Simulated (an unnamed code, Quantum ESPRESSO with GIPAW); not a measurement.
# From local structure to NMR parameters in Si7BaMgO16

The model is a silicate glass of 25 atoms, Si7BaMgO16, relaxed by DFT.

```
atom       surroundings          further  mean bond (Å)  bridge angle (°)
 Si1                 Q4        next 4 Si          1.627               146
 Si2                 Q3        next 3 Si          1.639               146
 Si3                 Q3        next 3 Si          1.632               150
 Si4                 Q3        next 3 Si          1.649               136
 Si5                 Q4        next 4 Si          1.633               143
 Si6                 Q3        next 3 Si          1.631               159
 Si7                 Q4        next 4 Si          1.628               154
 O10  non-bridging Si-O        near 1 Ba          1.568                 -
 O11   bridging Si-O-Si        near 1 Mg          1.662               137
 O12   bridging Si-O-Si                -          1.625               170
 O13   bridging Si-O-Si                -          1.627               158
 O14   bridging Si-O-Si        near 1 Mg          1.690               130
 O15   bridging Si-O-Si        near 1 Ba          1.658               129
 O16   bridging Si-O-Si                -          1.628               139
 O17   bridging Si-O-Si                -          1.630               144
 O18   bridging Si-O-Si                -          1.638               151
 O19  non-bridging Si-O  near 1 Ba, 1 Mg          1.597                 -
 O20  non-bridging Si-O  near 1 Ba, 1 Mg          1.606                 -
 O21   bridging Si-O-Si        near 1 Ba          1.641               155
 O22   bridging Si-O-Si                -          1.632               164
 O23  non-bridging Si-O  near 1 Ba, 1 Mg          1.598                 -
 O24   bridging Si-O-Si                -          1.626               160
 O25   bridging Si-O-Si                -          1.638               134
```

Estimate the calculated NMR parameters of the sites listed (PBE; shieldings by GIPAW, field gradients by a separate PAW run).

To turn shieldings into shifts, lines fitted to measured solids are used. 29Si: δ = (307.6 − σ) / 1.246, zero at TMS, fitted to 11 measured sites in Al2Si2O5(OH)4, Al2SiO5, BaSiO3, Li2Si2O5, LiAlSi2O6, Mg3Si4O10(OH)2, Na2Si2O5, SiO2 and SrLi2SiO4 and others, with a scatter of 1.4 ppm (standard error over the points kept). Those crystals were relaxed in atoms and cell by the unnamed code on the PAW set used for this model (soft_1). The σ that goes into the line is σ_iso plus the shape term of a spherical sample, 7.2 ppm here. No line is used for 25Mg: fewer than four measured compounds were at hand. The silicon line rests on four-coordinate oxides alone. Of the shifts, some of 29Si (fitted from -108.5 to -68 ppm) lie beyond the fitted range, where the error can exceed the scatter.

σ_iso holds no macroscopic shape term. C_Q is for 17O.

| atom | σ_iso (ppm) | span (ppm) | δ_iso (ppm) | C_Q (MHz) | η_Q |
| --- | --- | --- | --- | --- | --- |
| Si1 | 434.7 | 21.6 | -107.8 | - | - |
| Si2 | 427.4 | 93.1 | -102.0 | - | - |
| Si3 | 425.2 | 77.2 | -100.2 | - | - |
| Si4 | 415.7 | 148.8 | -92.6 | - | - |
| Si5 | 427.6 | 27.8 | -102.1 | - | - |
| Si6 | 433.2 | 97.5 | -106.6 | - | - |
| Si7 | 441.9 | 28.1 | -113.6 | - | - |
| O10 | 96.4 | 181.9 | - | -2.87 | 0.20 |
| O11 | 188.6 | 69.0 | - | -5.57 | 0.66 |
| O12 | 208.5 | 84.2 | - | -6.76 | 0.06 |
| O13 | 208.7 | 93.7 | - | -6.46 | 0.03 |
| O14 | 193.2 | 66.4 | - | -4.99 | 0.83 |
| O15 | 193.3 | 75.7 | - | -5.33 | 0.64 |
| O16 | 207.8 | 77.8 | - | -5.98 | 0.24 |
| O17 | 202.7 | 75.6 | - | -6.13 | 0.21 |
| O18 | 210.4 | 85.3 | - | -6.34 | 0.05 |
| O19 | 161.7 | 97.1 | - | -3.72 | 0.58 |
| O20 | 162.0 | 66.9 | - | -3.28 | 0.66 |
| O21 | 200.0 | 64.9 | - | -6.05 | 0.06 |
| O22 | 205.0 | 95.7 | - | -6.52 | 0.05 |
| O23 | 161.7 | 58.1 | - | -3.67 | 0.53 |
| O24 | 208.5 | 92.5 | - | -6.50 | 0.02 |
| O25 | 196.9 | 77.2 | - | -5.58 | 0.40 |

The mean 29Si shift falls with the number of bridging anions, by 8 ppm per bridge from Q3 to Q4, the order on which Qn assignments rest. Non-bridging oxygens have smaller couplings than bridging ones (mean P_Q 3.5 against 6.1 MHz), as their bonds to the modifiers are more ionic. Over the 12 sites of class bridging Si-O-Si, σ_iso falls with the mean bond length, by 3.1 ppm for each 0.01 Å (correlation -0.80). A cell this small, quenched at 50 K/ps, samples local units but gives no reliable shares of them. In tests on four oxide crystals this set-up gave field gradients 4 to 9 % above those of a second PAW code at oxygen, and 6 % below at Al in corundum. Spin-orbit coupling is missing, which matters for the heavy atoms and their light neighbours. Semilocal functionals place the empty d states of Ba too low, which deshields neighbouring O and F too much. The k mesh (2×2×2, shifted) is coarse and was not converged for this cell.

Wall times in the study that this comes from, which may hold more runs than are used here (PBE, BaMgSi7O16, 25 atoms, k-mesh 2×2×2), on shared hosts:

| program | run | cutoff | hardware | wall time |
| --- | --- | --- | --- | --- |
| unnamed code | SCF and fields at the nuclei | 420 eV | 4 threads of Arm Neoverse V1 | 11 s |

Each time is that of one step. Some steps read the files of earlier runs, which need not all be listed here.

[Logs are printed without paths, hosts, clocks, repeated set-up lines and the standing remarks that a program may print on its own settings, such as how far it seeks lower states.]

[Hosts, paths, dates, database ids (printed as entryN), source tags and the programs' standing remarks are cut or masked in the printed files.]

[Where a shifted k mesh is named, it is that of the shielding runs; field gradients and relaxations by the unnamed code can have run on the unshifted mesh.]

[This study's Quantum ESPRESSO runs used a patched development version (8.0dev).]
